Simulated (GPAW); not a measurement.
# A GW run on MoSe2 (bilayer of trigonal-prismatic sheets, stacked parallel) in GPAW, with inputs changed

Aim: change inputs of a GW run on MoSe2 (bilayer of trigonal-prismatic sheets, stacked parallel) and see what moves.

Calculated with GPAW 26.7.0; LDA and many-body steps on it, plane waves.

### Step 1. The structure

The cell holds 6 atoms: 2 Mo and 4 Se. Its edges and angles: a = 3.242 Å, b = 3.242 Å, c = 20.800 Å, α = 90.0°, β = 90.0°, γ = 120.0°. It derives from MoSe2. Vacuum lies along c.

As a file:

```cif
data_structure
_symmetry_space_group_name_H-M 'P 1'
_symmetry_Int_Tables_number 1
_cell_length_a 3.2425
_cell_length_b 3.2425
_cell_length_c 20.8000
_cell_angle_alpha 90.000
_cell_angle_beta 90.000
_cell_angle_gamma 120.000
_cell_volume 189.39
loop_
_atom_site_label
_atom_site_type_symbol
_atom_site_fract_x
_atom_site_fract_y
_atom_site_fract_z
_atom_site_occupancy
Mo1 Mo 0.33333 0.66667 0.32931 1
Se2 Se 0.66667 0.33333 0.40890 1
Se3 Se 0.66667 0.33333 0.24974 1
Mo4 Mo 0.33333 0.66667 0.67069 1
Se5 Se 0.66667 0.33333 0.75026 1
Se6 Se 0.66667 0.33333 0.59110 1
```

The structure was relaxed with LDA. The runs that relaxed it are not among those shown.

### Step 2. Base

This step: GPAW 26.7.0; G0W0 on LDA, plane waves, PAW.

G0W0 replaces the xc potential by the self-energy, built once from these orbitals. Only a window of levels is corrected, while the sums run over the empty bands that the input names.

run.py

```python
import json
import numpy as np
from gpaw.mpi import world
from gpaw.response.g0w0 import G0W0

gw = G0W0('full.gpw',
    filename='gw',
    kpts=[0, 6, 9],
    bands=(24, 28),
    ecut=24,
    nbands=50,
    truncation='2D',
    integrate_gamma='sphere',
    q0_correction=True,
    frequencies={'type': 'nonlinear', 'domega0': 0.15, 'omega2': 15.0},
    eta=0.1,
    nblocksmax=True)
gw.calculate()
res = {mode: {k: v for k, v in r.items() if k != 'sigma_eskwn'}
       for mode, r in gw.all_results.items()}

if world.rank == 0:
    with open('result.json', 'w') as f:
        json.dump(res, f, default=lambda x: x.tolist())
```

Command:

```console
mpirun -n 8 gpaw python run.py
```

Numbers of over 12 decimals in the logs are rounded to 6 here.

The program printed:

```text
Using integrator: PointIntegrator
NonLinearFrequencyDescriptor(from 0.000 to 73.866 eV, 163 points)
Nonperiodic BCs:  [False False  True]
Using integrator: PointIntegrator
NonLinearFrequencyDescriptor(from 0.000 to 73.866 eV, 163 points)
Nonperiodic BCs:  [False False  True]
Applying analytical 2D correction to W:
    Evaluating Gamma point contribution to W on a 21x21x1 grid
  ___  _ _ _
 |   || | | |
 | | || | | |
 |__ ||_____|
 |___|

BZ k-points: Symmetries present (total): 12

  [... matrices ...]
144 k-points: 12 x 12 x 1 Monkhorst-Pack grid + [1/24,1/24,0.000000]
19 k-points in the irreducible part of the Brillouin zone
       k-points in crystal coordinates                weights
   0:    -0.00000000   -0.00000000    0.00000000          1/144
   1:     0.08333333   -0.00000000    0.00000000          6/144
   2:     0.16666667   -0.08333333    0.00000000          6/144
   3:     0.16666667   -0.00000000    0.00000000          6/144
   4:     0.25000000   -0.08333333    0.00000000         12/144
   5:     0.25000000   -0.00000000    0.00000000          6/144
   6:     0.33333333   -0.16666667    0.00000000          6/144
   7:     0.33333333   -0.08333333    0.00000000         12/144
   8:     0.33333333   -0.00000000    0.00000000          6/144
   9:     0.33333333    0.33333333    0.00000000          2/144
          ...
  18:     0.50000000    0.50000000    0.00000000          3/144

Distributing spins, k-points and bands (1 x 3 x 4) over 2 processes
Number of blocks: 4

Quasi particle states:
k-points (IBZ indices): [0, 6, 9]
Band range: (24, 28)
  [... matrices ...]
Computational parameters:
Plane wave cut-off: 24 eV
Number of bands: 50
Coulomb cutoff: 2D
Broadening: 0.1 eV

fxc modes: GW
Kernel: RPA
Using full-frequency real axis integration
Summing all q:

Calculating screened Coulomb potential
2D Coulomb truncation
NonLinearFrequencyDescriptor(from 0.000 to 73.866 eV, 163 points)
Removing empty qpoint cache files...

Calculating chi0 body with:
    Ground state adapter containing:
    Number of spins: 1
    Number of kpoints: 144
    Number of irreducible kpoints: 19
    Number of completely occupied states: 26
    Number of partially occupied states: 26
    Occupied states memory: 10.6640625 M / cpu

    Linear response parametrization:
    q_c: [-2.0816681711721685e-17, -2.0816681711721685e-17, 0.0]
    Number of frequency points: 163
    Planewave cutoff: 24.0
    Number of bands: 50
    Number of planewaves: 59
    Broadening (eta): 0.1
    comm.size: 8
    kncomm.size: 2
    blockcomm.size: 4

    Memory estimate of potentially large arrays:
        chi0_wGG: 2.164471 M / cpu
Integrating chi0 body.

Symmetries of q_c:
    Direct symmetries (Uq -> q): 12
    Indirect symmetries (TUq -> q): 12
In total 24 allowed symmetries.

  [... matrices ...]
19 groups of equivalent kpoints. 86.805556% reduction.

Integral kind: spectral function
Integrating chi0 head and wings.

Symmetries of q_c:
    Direct symmetries (Uq -> q): 12
    Indirect symmetries (TUq -> q): 12
In total 24 allowed symmetries.

  [... matrices ...]
19 groups of equivalent kpoints. 86.805556% reduction.

Integral kind: spectral function wings

Calculating chi0 body with:
    Ground state adapter containing:
    Number of spins: 1
    Number of kpoints: 144
    Number of irreducible kpoints: 19
    Number of completely occupied states: 26
    Number of partially occupied states: 26
[... the further q-points ...]

Results:
f:      Occupation numbers
eps:     KS-eigenvalues [eV]
vxc:     KS vxc [eV]
exx:     Exact exchange [eV]
sigma:   Self-energies [eV]
dsigma:  Self-energy derivatives
Z:       Renormalization factors
qp:      QP-energies [eV]

k-point 0 (0): (-0.000, -0.000, 0.000)                GW
band       f     eps     vxc     exx   sigma  dsigma       Z      qp
                                                                   GW
  24   1.000   2.324 -17.376 -18.209   2.211  -0.360   0.735   3.338
  25   1.000   2.763 -18.476 -19.075   2.135  -0.347   0.742   3.903
  26   0.000   5.908 -18.618 -13.857  -2.148  -0.329   0.752   7.875
  27   0.000   5.908 -18.618 -13.857  -2.148  -0.329   0.752   7.875

k-point 1 (6): (0.333, -0.167, 0.000)                GW
band       f     eps     vxc     exx   sigma  dsigma       Z      qp
                                                                   GW
  24   1.000   2.096 -18.708 -19.671   2.512  -0.368   0.731   3.228
  25   1.000   2.185 -18.564 -19.611   2.538  -0.355   0.738   3.285
[...]
k-point 2 (9): (0.333, 0.333, 0.000)                GW
band       f     eps     vxc     exx   sigma  dsigma       Z      qp
                                                                   GW
[...]
25   1.000   2.874 -18.971 -19.007   1.759  -0.350   0.741   4.150
  26   0.000   4.474 -20.761 -16.090  -1.922  -0.353   0.739   6.505
  27   0.000   4.485 -20.763 -16.097  -1.916  -0.353   0.739   6.517
```

The job ended after 3.4 min (8 MPI ranks of Arm Neoverse V1, shared host; peak memory 4.6 GiB).

This step gave:

```
G0W0 gap on the points computed              : 1.910 eV
least direct G0W0 gap on the computed points : 2.355 eV
Z at the valence top                         : 0.7407
Z at the conduction bottom                   : 0.7527
starting gap on the mesh                     : 1.442 eV
k of the valence top                         : 0.3333, 0.3333, 0
k of the conduction bottom                   : 0.3333, -0.1667, 0
```

The gap on the mesh goes from 1.44 eV to 1.91 eV, a correction of +0.47 eV.

### Step 3. Correction for sheets without truncation

Edit run.py of step 2 so:

```diff
@@ -9,5 +9,4 @@
     bands=(24, 28),
-    ecut=24,
-    nbands=50,
-    truncation='2D',
+    ecut=32,
+    nbands=77,
     integrate_gamma='sphere',
```

Command:

```console
mpirun -n 8 gpaw python run.py
```

The program printed:

```text
Using integrator: PointIntegrator
NonLinearFrequencyDescriptor(from 0.000 to 84.506 eV, 170 points)
Nonperiodic BCs:  [False False  True]
Using integrator: PointIntegrator
NonLinearFrequencyDescriptor(from 0.000 to 84.506 eV, 170 points)
Nonperiodic BCs:  [False False  True]

--- the script ended with ---
AssertionError
```

Wall time 23 s (8 MPI ranks); peak memory 1.8 GiB.

The run stopped with an error after 23 s.

The fault put into this input: correction for sheets without truncation.

### Step 4. Side by side

Times are wall times on 8 MPI ranks of Arm Neoverse V1, shared host, good to a factor of about two.

| run | mesh | bands | screening cutoff (eV) | DFT gap (eV) | gap on the mesh (eV) | direct (eV) | time |
| --- | --- | --- | --- | --- | --- | --- | --- |
| base | 12×12×1 | 50 | 24 | 1.442 | 1.910 | 2.355 | 3.4 min |

### Step 5. Outcome

```json
{
  "base": "1.910 eV",
  "known limits": "not at the basis limit; no spin-orbit coupling"
}
```

In words: Bands and cutoff are finite, so the gap is not at the basis limit. The miss can reach some tenths of an eV and take either sign; the mesh is an error of its own. These stock PAW sets were not made for GW; the filled d or f shell of Se lies in the frozen core, which bears on start and correction. In the G0W0 run levels were corrected at 3 k points alone, so a gap called «on the mesh» is the least over those, and an edge elsewhere would be missed. Mesh or cutoff lie under what a gap needs, so these runs test behaviour and cost; their gaps are not to be quoted. The many-body steps are scalar-relativistic: spin-orbit coupling is not in them.

[Paths, hosts, dates, memory and timing lines, banners, echoed tables and standing remarks are left out of the program output.]

[Logs are printed without paths, hosts, clocks, repeated set-up lines and the standing remarks that a program may print on its own settings, such as how far it seeks lower states.]

[Runs of the session that timed out or met a known fault of the program may be left out.]

[Hosts, paths, dates, database ids (printed as entryN), source tags and the programs' standing remarks are cut or masked in the printed files.]
